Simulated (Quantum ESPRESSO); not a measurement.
# 1T-BiTeI, 1 layer: a series in biaxial strain, part 6 of 7

Aim: how the results for 1T-BiTeI, 1 layer change with biaxial strain.

Quantum ESPRESSO 7.5; plane-wave DFT, PBE, GBRV ultrasoft pseudopotentials.

So far. Step 6 (Band structure, -4 %): Along this path the valence top lies between K and Γ and the conduction bottom at Γ. Step 7 (Relaxing the ions, -3 %): The relaxation lowers the energy by 8 meV an atom.

## 9. Relaxing the ions, 3 %

m7.relax.in

```
&control
  prefix = 'm7.relax'
  outdir = './out'
  pseudo_dir = './pseudo'
  nstep = 40
  forc_conv_thr = 0.0003
  calculation = 'relax'
  tstress = .true.
/
&system
  ibrav = 0
  nat = 3
  ntyp = 3
  ecutwfc = 50
  ecutrho = 250
  occupations = 'smearing'
  smearing = 'fd'
  degauss = 0.002
/
&electrons
  conv_thr = 1e-09
  mixing_beta = 0.4
  electron_maxstep = 120
  mixing_mode = 'plain'
/
&ions
/
ATOMIC_SPECIES
  I   126.9045  i_pbe_v1.uspp.F.UPF
  Bi  208.9804  bi_pbe_v1.uspp.F.UPF
  Te  127.6000  te_pbe_v1.uspp.F.UPF
CELL_PARAMETERS angstrom
  4.55321224951000 0.00000000000000 0.00000000000000
  -2.27660612527000 3.94319747695000 0.00000000000000
  0.00000000000000 0.00000000000000 18.22564813900000
ATOMIC_POSITIONS crystal
  I   0.666666666700 0.333333333300 0.394419875900
  Bi  0.000000000000 0.000000000000 0.507959079600
  Te  0.333333333300 0.666666666700 0.601584607600
K_POINTS automatic
  12 12 1 0 0 0
```

The run is started by

```sh
$ OMP_NUM_THREADS=1 mpirun -n 4 pw.x -nk 4 -in m7.relax.in > m7.relax.out
```

What it wrote:

```text
[banner, memory and clock lines left out]
Program PWSCF v.7.5 starts
[...]
Message from routine setup:
[...]
number of electrons       =        28.00
     number of Kohn-Sham states=           18
     kinetic-energy cutoff     =      50.0000  Ry
     charge density cutoff     =     250.0000  Ry
[...]
number of k points=    19  Fermi-Dirac smearing, width (Ry)=  0.0020
[...]
Dense  grid:   147473 G-vectors     FFT dimensions: (  45,  45, 180)
[...]
negative rho (up, down):  4.203E-02 0.000E+00
     Starting wfcs are   17 randomized atomic wfcs +    1 random wfcs
[...]
negative rho (up, down):  4.003E-02 0.000E+00
[...]
estimated scf accuracy    <       0.38645667 Ry
[...]
negative rho (up, down):  4.027E-02 0.000E+00
[...]
estimated scf accuracy    <       0.66295209 Ry
[...]
negative rho (up, down):  4.025E-02 0.000E+00
[...]
estimated scf accuracy    <       0.11806453 Ry
[...]
negative rho (up, down):  4.023E-02 0.000E+00
[...]
estimated scf accuracy    <       0.01031455 Ry
[...]
negative rho (up, down):  4.043E-02 0.000E+00
[...]
estimated scf accuracy    <       0.00096745 Ry
[...]
negative rho (up, down):  4.043E-02 0.000E+00
[...]
estimated scf accuracy    <       0.00077635 Ry
[...]
negative rho (up, down):  4.047E-02 0.000E+00
[...]
estimated scf accuracy    <       0.00009826 Ry
[...]
negative rho (up, down):  4.046E-02 0.000E+00
[...]
estimated scf accuracy    <       0.00005189 Ry
[...]
negative rho (up, down):  4.046E-02 0.000E+00
[...]
estimated scf accuracy    <       0.00000831 Ry
[...]
negative rho (up, down):  4.046E-02 0.000E+00
[...]
estimated scf accuracy    <       0.00000206 Ry
[...]
negative rho (up, down):  4.046E-02 0.000E+00
[...]
estimated scf accuracy    <       0.00000003 Ry
[...]
negative rho (up, down):  4.046E-02 0.000E+00
[...]
estimated scf accuracy    <       0.00000006 Ry
[...]
negative rho (up, down):  4.046E-02 0.000E+00
[...]
estimated scf accuracy    <          5.9E-09 Ry
[...]
negative rho (up, down):  4.046E-02 0.000E+00
[...]
the Fermi energy is    -1.2953 ev
!    total energy              =    -277.50220770 Ry
     estimated scf accuracy    <          4.9E-10 Ry
     smearing contrib. (-TS)   =      -0.00000000 Ry
     internal energy E=F+TS    =    -277.50220770 Ry
[...]
one-electron contribution =    -539.25847814 Ry
     hartree contribution      =     275.49405783 Ry
     xc contribution           =    -127.29914009 Ry
     ewald contribution        =     113.56135271 Ry
     convergence has been achieved in  14 iterations
     negative rho (up, down):  4.046E-02 0.000E+00
[...]
Total force =     0.016967     Total SCF correction =     0.000052
[...]
negative rho (up, down):  4.046E-02 0.000E+00
[...]
negative rho (up, down):  4.053E-02 0.000E+00
[...]
negative rho (up, down):  4.052E-02 0.000E+00
[...]
estimated scf accuracy    <       0.00001230 Ry
[...]
negative rho (up, down):  4.052E-02 0.000E+00
[...]
estimated scf accuracy    <       0.00005793 Ry
[...]
negative rho (up, down):  4.052E-02 0.000E+00
[...]
estimated scf accuracy    <       0.00000038 Ry
[...]
negative rho (up, down):  4.052E-02 0.000E+00
[...]
estimated scf accuracy    <       0.00000010 Ry
[...]
negative rho (up, down):  4.052E-02 0.000E+00
[...]
estimated scf accuracy    <          9.1E-09 Ry
[...]
negative rho (up, down):  4.052E-02 0.000E+00
[...]
estimated scf accuracy    <          1.5E-09 Ry
[...]
negative rho (up, down):  4.052E-02 0.000E+00
[...]
the Fermi energy is    -1.3007 ev
!    total energy              =    -277.50247673 Ry
     estimated scf accuracy    <          1.2E-10 Ry
     smearing contrib. (-TS)   =      -0.00000000 Ry
     internal energy E=F+TS    =    -277.50247673 Ry
[...]
one-electron contribution =    -539.99645141 Ry
     hartree contribution      =     275.86235842 Ry
     xc contribution           =    -127.30311369 Ry
     ewald contribution        =     113.93472995 Ry
     convergence has been achieved in   7 iterations
     negative rho (up, down):  4.052E-02 0.000E+00
[...]
Total force =     0.014799     Total SCF correction =     0.000022
[...]
negative rho (up, down):  4.052E-02 0.000E+00
[...]
WARNING: bfgs curvature condition failed, Theta= 0.920
[...]
negative rho (up, down):  4.055E-02 0.000E+00
[...]
negative rho (up, down):  4.055E-02 0.000E+00
[...]
estimated scf accuracy    <       0.00001326 Ry
[...]
negative rho (up, down):  4.055E-02 0.000E+00
[...]
estimated scf accuracy    <       0.00005859 Ry
[...]
negative rho (up, down):  4.055E-02 0.000E+00
[...]
estimated scf accuracy    <       0.00000053 Ry
[...]
negative rho (up, down):  4.055E-02 0.000E+00
[...]
estimated scf accuracy    <       0.00000015 Ry
[...]
negative rho (up, down):  4.054E-02 0.000E+00
[...]
estimated scf accuracy    <       0.00000001 Ry
[...]
negative rho (up, down):  4.054E-02 0.000E+00
[...]
estimated scf accuracy    <          2.0E-09 Ry
[...]
negative rho (up, down):  4.054E-02 0.000E+00
[...]
estimated scf accuracy    <          1.7E-10 Ry
[...]
negative rho (up, down):  4.054E-02 0.000E+00
[...]
the Fermi energy is    -1.3071 ev
!    total energy              =    -277.50273493 Ry
     estimated scf accuracy    <          2.0E-11 Ry
     smearing contrib. (-TS)   =      -0.00000000 Ry
     internal energy E=F+TS    =    -277.50273493 Ry
[...]
one-electron contribution =    -540.84874523 Ry
     hartree contribution      =     276.28814249 Ry
     xc contribution           =    -127.30759903 Ry
     ewald contribution        =     114.36546683 Ry
     convergence has been achieved in   8 iterations
     negative rho (up, down):  4.054E-02 0.000E+00
[...]
Total force =     0.012582     Total SCF correction =     0.000006
[...]
negative rho (up, down):  4.054E-02 0.000E+00
[...]
negative rho (up, down):  4.056E-02 0.000E+00
[...]
negative rho (up, down):  4.056E-02 0.000E+00
[...]
estimated scf accuracy    <       0.00002549 Ry
[...]
negative rho (up, down):  4.056E-02 0.000E+00
[...]
estimated scf accuracy    <       0.00010171 Ry
[...]
negative rho (up, down):  4.055E-02 0.000E+00
[...]
estimated scf accuracy    <       0.00000132 Ry
[...]
negative rho (up, down):  4.055E-02 0.000E+00
[...]
estimated scf accuracy    <       0.00000072 Ry
[...]
negative rho (up, down):  4.053E-02 0.000E+00
[...]
estimated scf accuracy    <       0.00000006 Ry
[...]
negative rho (up, down):  4.053E-02 0.000E+00
[...]
estimated scf accuracy    <       0.00000001 Ry
[...]
negative rho (up, down):  4.053E-02 0.000E+00
[...]
estimated scf accuracy    <          1.0E-09 Ry
[...]
negative rho (up, down):  4.053E-02 0.000E+00
[...]
estimated scf accuracy    <          1.0E-10 Ry
[...]
negative rho (up, down):  4.053E-02 0.000E+00
[...]
the Fermi energy is    -1.4570 ev
!    total energy              =    -277.50337053 Ry
     estimated scf accuracy    <          1.0E-11 Ry
     smearing contrib. (-TS)   =      -0.00000000 Ry
     internal energy E=F+TS    =    -277.50337053 Ry
[...]
one-electron contribution =    -544.32304909 Ry
     hartree contribution      =     278.02559615 Ry
     xc contribution           =    -127.32518513 Ry
     ewald contribution        =     116.11926755 Ry
     convergence has been achieved in   9 iterations
     negative rho (up, down):  4.053E-02 0.000E+00
[...]
Total force =     0.006186     Total SCF correction =     0.000005
[...]
negative rho (up, down):  4.053E-02 0.000E+00
[...]
negative rho (up, down):  4.053E-02 0.000E+00
[...]
negative rho (up, down):  4.054E-02 0.000E+00
[...]
estimated scf accuracy    <       0.00004382 Ry
[...]
negative rho (up, down):  4.054E-02 0.000E+00
[...]
estimated scf accuracy    <       0.00011319 Ry
[...]
negative rho (up, down):  4.054E-02 0.000E+00
[...]
estimated scf accuracy    <       0.00000572 Ry
[...]
negative rho (up, down):  4.054E-02 0.000E+00
[...]
estimated scf accuracy    <       0.00000099 Ry
[...]
negative rho (up, down):  4.054E-02 0.000E+00
[...]
estimated scf accuracy    <       0.00000006 Ry
[...]
negative rho (up, down):  4.054E-02 0.000E+00
[...]
estimated scf accuracy    <       0.00000001 Ry
[...]
negative rho (up, down):  4.054E-02 0.000E+00
[...]
estimated scf accuracy    <          5.7E-10 Ry
[...]
negative rho (up, down):  4.054E-02 0.000E+00
[...]
estimated scf accuracy    <          8.5E-11 Ry
[...]
negative rho (up, down):  4.054E-02 0.000E+00
[...]
the Fermi energy is    -1.4760 ev
!    total energy              =    -277.50351191 Ry
     estimated scf accuracy    <          6.0E-12 Ry
     smearing contrib. (-TS)   =      -0.00000000 Ry
     internal energy E=F+TS    =    -277.50351191 Ry
[...]
one-electron contribution =    -546.71956235 Ry
     hartree contribution      =     279.22541552 Ry
     xc contribution           =    -127.33680617 Ry
     ewald contribution        =     117.32744108 Ry
     convergence has been achieved in   9 iterations
     negative rho (up, down):  4.054E-02 0.000E+00
[...]
Total force =     0.005239     Total SCF correction =     0.000003
[...]
negative rho (up, down):  4.054E-02 0.000E+00
[...]
negative rho (up, down):  4.057E-02 0.000E+00
[...]
negative rho (up, down):  4.057E-02 0.000E+00
[...]
estimated scf accuracy    <       0.00000200 Ry
[...]
negative rho (up, down):  4.057E-02 0.000E+00
[...]
estimated scf accuracy    <       0.00000457 Ry
[...]
negative rho (up, down):  4.058E-02 0.000E+00
[...]
estimated scf accuracy    <       0.00000038 Ry
[...]
negative rho (up, down):  4.058E-02 0.000E+00
[...]
estimated scf accuracy    <       0.00000003 Ry
[...]
negative rho (up, down):  4.058E-02 0.000E+00
[...]
estimated scf accuracy    <          2.6E-09 Ry
[...]
negative rho (up, down):  4.058E-02 0.000E+00
[...]
estimated scf accuracy    <          2.9E-10 Ry
[...]
negative rho (up, down):  4.058E-02 0.000E+00
[...]
estimated scf accuracy    <          9.9E-11 Ry
[...]
negative rho (up, down):  4.058E-02 0.000E+00
[...]
estimated scf accuracy    <          1.5E-11 Ry
[...]
negative rho (up, down):  4.058E-02 0.000E+00
[...]
the Fermi energy is    -1.4763 ev
!    total energy              =    -277.50353763 Ry
     estimated scf accuracy    <          2.2E-12 Ry
     smearing contrib. (-TS)   =      -0.00000000 Ry
     internal energy E=F+TS    =    -277.50353763 Ry
[...]
one-electron contribution =    -547.13237765 Ry
     hartree contribution      =     279.43311649 Ry
     xc contribution           =    -127.33839521 Ry
     ewald contribution        =     117.53411874 Ry
     convergence has been achieved in   9 iterations
     negative rho (up, down):  4.058E-02 0.000E+00
[...]
Total force =     0.004352     Total SCF correction =     0.000004
[...]
negative rho (up, down):  4.058E-02 0.000E+00
[...]
negative rho (up, down):  4.058E-02 0.000E+00
[...]
negative rho (up, down):  4.059E-02 0.000E+00
[...]
estimated scf accuracy    <       0.00000832 Ry
[...]
negative rho (up, down):  4.059E-02 0.000E+00
[...]
estimated scf accuracy    <       0.00003376 Ry
[...]
negative rho (up, down):  4.060E-02 0.000E+00
[...]
estimated scf accuracy    <       0.00000031 Ry
[...]
negative rho (up, down):  4.060E-02 0.000E+00
[...]
estimated scf accuracy    <       0.00000004 Ry
[...]
negative rho (up, down):  4.060E-02 0.000E+00
[...]
estimated scf accuracy    <          4.0E-09 Ry
[...]
negative rho (up, down):  4.060E-02 0.000E+00
[...]
estimated scf accuracy    <          3.6E-10 Ry
[...]
negative rho (up, down):  4.060E-02 0.000E+00
[...]
estimated scf accuracy    <          2.5E-11 Ry
[...]
negative rho (up, down):  4.060E-02 0.000E+00
[...]
the Fermi energy is    -1.4738 ev
!    total energy              =    -277.50356894 Ry
     estimated scf accuracy    <          4.5E-12 Ry
     smearing contrib. (-TS)   =      -0.00000000 Ry
     internal energy E=F+TS    =    -277.50356894 Ry
[...]
one-electron contribution =    -547.49730789 Ry
     hartree contribution      =     279.61778222 Ry
     xc contribution           =    -127.33937226 Ry
     ewald contribution        =     117.71532900 Ry
     convergence has been achieved in   8 iterations
     negative rho (up, down):  4.060E-02 0.000E+00
[...]
Total force =     0.002389     Total SCF correction =     0.000004
[...]
negative rho (up, down):  4.060E-02 0.000E+00
[...]
negative rho (up, down):  4.052E-02 0.000E+00
[...]
negative rho (up, down):  4.053E-02 0.000E+00
[...]
estimated scf accuracy    <       0.00001165 Ry
[...]
negative rho (up, down):  4.053E-02 0.000E+00
[...]
estimated scf accuracy    <       0.00005159 Ry
[...]
negative rho (up, down):  4.054E-02 0.000E+00
[...]
estimated scf accuracy    <       0.00000023 Ry
[...]
negative rho (up, down):  4.054E-02 0.000E+00
[...]
estimated scf accuracy    <       0.00000004 Ry
[...]
negative rho (up, down):  4.054E-02 0.000E+00
[...]
estimated scf accuracy    <          5.1E-09 Ry
[...]
negative rho (up, down):  4.054E-02 0.000E+00
[...]
estimated scf accuracy    <          3.8E-10 Ry
[...]
negative rho (up, down):  4.054E-02 0.000E+00
[...]
estimated scf accuracy    <          3.6E-11 Ry
[...]
negative rho (up, down):  4.054E-02 0.000E+00
[...]
the Fermi energy is    -1.4697 ev
!    total energy              =    -277.50358127 Ry
     estimated scf accuracy    <          3.6E-12 Ry
     smearing contrib. (-TS)   =      -0.00000000 Ry
     internal energy E=F+TS    =    -277.50358127 Ry
[...]
one-electron contribution =    -547.71685336 Ry
     hartree contribution      =     279.72984532 Ry
     xc contribution           =    -127.33957090 Ry
     ewald contribution        =     117.82299767 Ry
     convergence has been achieved in   8 iterations
     negative rho (up, down):  4.054E-02 0.000E+00
[...]
Total force =     0.000120     Total SCF correction =     0.000001
[...]
negative rho (up, down):  4.054E-02 0.000E+00
[...]
```

Wall time 4.8 min (4 MPI ranks of Arm Neoverse V1, shared host); peak memory 0.98 GiB; 19 min of CPU time.

The steps of the relaxation:

| step | energy less that of the first step (eV) | largest force (eV/Å) |
| --- | --- | --- |
| 1 | 0.0000 | 0.3519 |
| 2 | -0.0037 | 0.3020 |
| 3 | -0.0072 | 0.2489 |
| 4 | -0.0115 | 0.1760 |
| 5 | -0.0158 | 0.1298 |
| 6 | -0.0177 | 0.1091 |
| 7 | -0.0181 | 0.0913 |
| 8 | -0.0185 | 0.0500 |
| 9 | -0.0187 | 0.0025 |

The atoms that moved most (Å):

```
atom     dx     dy      dz  length
 Te3  0.000  0.000  -0.065   0.065
  I1  0.000  0.000   0.064   0.064
```

Final coordinates:

```
I Bi Te
1.0
     4.55321    0.00000    0.00000
    -2.27661    3.94320    0.00000
     0.00000    0.00000   18.22565
I Bi Te
1 1 1
Direct
  0.66667 0.33333 0.39794
  0.00000 0.00000 0.50799
  0.33333 0.66667 0.59803
```

The relaxation lowers the energy by 6 meV an atom.

Numbers from this step:

| Item | Value |
| --- | --- |
| free energy | -3775.6286 eV |
| Fermi energy | -1.470 eV |

## 10. Ground state, 3 %

m7.scf.in

```
&control
  prefix = 'm7.scf'
  outdir = './out'
  pseudo_dir = './pseudo'
  calculation = 'scf'
  tprnfor = .true.
  tefield = .true.
  dipfield = .true.
/
&system
  ibrav = 0
  nat = 3
  ntyp = 3
  ecutwfc = 40
  ecutrho = 200
  occupations = 'smearing'
  smearing = 'fd'
  degauss = 0.002
  edir = 3
  emaxpos = 0.97
  eopreg = 0.04
  eamp = 0.0
  nbnd = 18
/
&electrons
  conv_thr = 1e-09
  mixing_beta = 0.4
  electron_maxstep = 120
  mixing_mode = 'plain'
/
ATOMIC_SPECIES
  I   126.9045  i_pbe_v1.uspp.F.UPF
  Bi  208.9804  bi_pbe_v1.uspp.F.UPF
  Te  127.6000  te_pbe_v1.uspp.F.UPF
CELL_PARAMETERS angstrom
  4.55321224951000 0.00000000000000 0.00000000000000
  -2.27660612527000 3.94319747695000 0.00000000000000
  0.00000000000000 0.00000000000000 18.22564813900000
ATOMIC_POSITIONS crystal
  I   0.666666666700 0.333333333300 0.397943560100
  Bi  0.000000000000 0.000000000000 0.507988891800
  Te  0.333333333300 0.666666666700 0.598031111200
K_POINTS automatic
  12 12 1 0 0 0
```

The run is started by

```sh
$ OMP_NUM_THREADS=1 mpirun -n 4 pw.x -nk 4 -in m7.scf.in > m7.scf.out
```

What it wrote:

```text
[banner, memory and clock lines left out]
Program PWSCF v.7.5 starts
[...]
number of electrons       =        28.00
     number of Kohn-Sham states=           18
     kinetic-energy cutoff     =      40.0000  Ry
     charge density cutoff     =     200.0000  Ry
[...]
number of k points=    74  Fermi-Dirac smearing, width (Ry)=  0.0020
[...]
Dense  grid:   105581 G-vectors     FFT dimensions: (  40,  40, 160)
[...]
negative rho (up, down):  4.799E-02 0.000E+00
[...]
Starting wfcs are   17 randomized atomic wfcs +    1 random wfcs
[...]
negative rho (up, down):  4.568E-02 0.000E+00
[...]
estimated scf accuracy    <       0.48956912 Ry
[...]
negative rho (up, down):  4.606E-02 0.000E+00
[...]
estimated scf accuracy    <       2.32452702 Ry
[...]
negative rho (up, down):  4.602E-02 0.000E+00
[...]
estimated scf accuracy    <       0.13522896 Ry
[...]
negative rho (up, down):  4.600E-02 0.000E+00
[...]
estimated scf accuracy    <       0.01085203 Ry
[...]
negative rho (up, down):  4.627E-02 0.000E+00
[...]
estimated scf accuracy    <       0.00104575 Ry
[...]
negative rho (up, down):  4.628E-02 0.000E+00
[...]
estimated scf accuracy    <       0.00063622 Ry
[...]
negative rho (up, down):  4.629E-02 0.000E+00
[...]
estimated scf accuracy    <       0.00003508 Ry
[...]
negative rho (up, down):  4.628E-02 0.000E+00
[...]
estimated scf accuracy    <       0.00000308 Ry
[...]
negative rho (up, down):  4.628E-02 0.000E+00
[...]
estimated scf accuracy    <       0.00000089 Ry
[...]
negative rho (up, down):  4.628E-02 0.000E+00
[...]
estimated scf accuracy    <       0.00000060 Ry
[...]
negative rho (up, down):  4.628E-02 0.000E+00
[...]
Total length         33.0638 bohr
[...]
estimated scf accuracy    <       0.00000001 Ry
[...]
negative rho (up, down):  4.627E-02 0.000E+00
[...]
Computed dipole along edir(3) :
        Dipole                0.0618 Ry au,          0.1572 Debye
        Dipole field          0.0004 Ry au,
        Potential amp.       -0.0233 Ry
        Total length         33.0638 bohr
[...]
the Fermi energy is    -1.4779 ev
!    total energy              =    -277.50217595 Ry
     estimated scf accuracy    <          4.4E-10 Ry
     smearing contrib. (-TS)   =      -0.00000000 Ry
     internal energy E=F+TS    =    -277.50217595 Ry
[...]
one-electron contribution =    -547.71420975 Ry
     hartree contribution      =     279.72788940 Ry
     xc contribution           =    -127.33887502 Ry
     ewald contribution        =     117.82299766 Ry
     electric field correction =       0.00002175 Ry
     convergence has been achieved in  12 iterations
     negative rho (up, down):  4.627E-02 0.000E+00
[...]
Total force =     0.000381     Total SCF correction =     0.000030
[...]
```

Elapsed: 78 s, on 4 MPI ranks; peak memory 0.86 GiB; 5.2 min of CPU time.

Read from the output:

```
free energy                          : -3775.6094 eV
Fermi energy                         : -1.478 eV
dipole along the normal              : 0.03273 e·Å
valence top, on the run's zero       : -2.130 eV
conduction bottom, on the run's zero : -0.7951 eV
gap by band count                    : 1.334 eV
```

[end of part 6 of 7]

[Logs are printed without paths, hosts, clocks, repeated set-up lines and the standing remarks that a program may print on its own settings, such as how far it seeks lower states.]

[Hosts, paths, dates, database ids (printed as entryN), source tags and the programs' standing remarks are cut or masked in the printed files.]

[Maps of the electrostatic potential energy from the unnamed code leave out the sawtooth potential of an applied field or a dipole correction, so their vacuum need not be flat; planar profiles and work functions include it.]
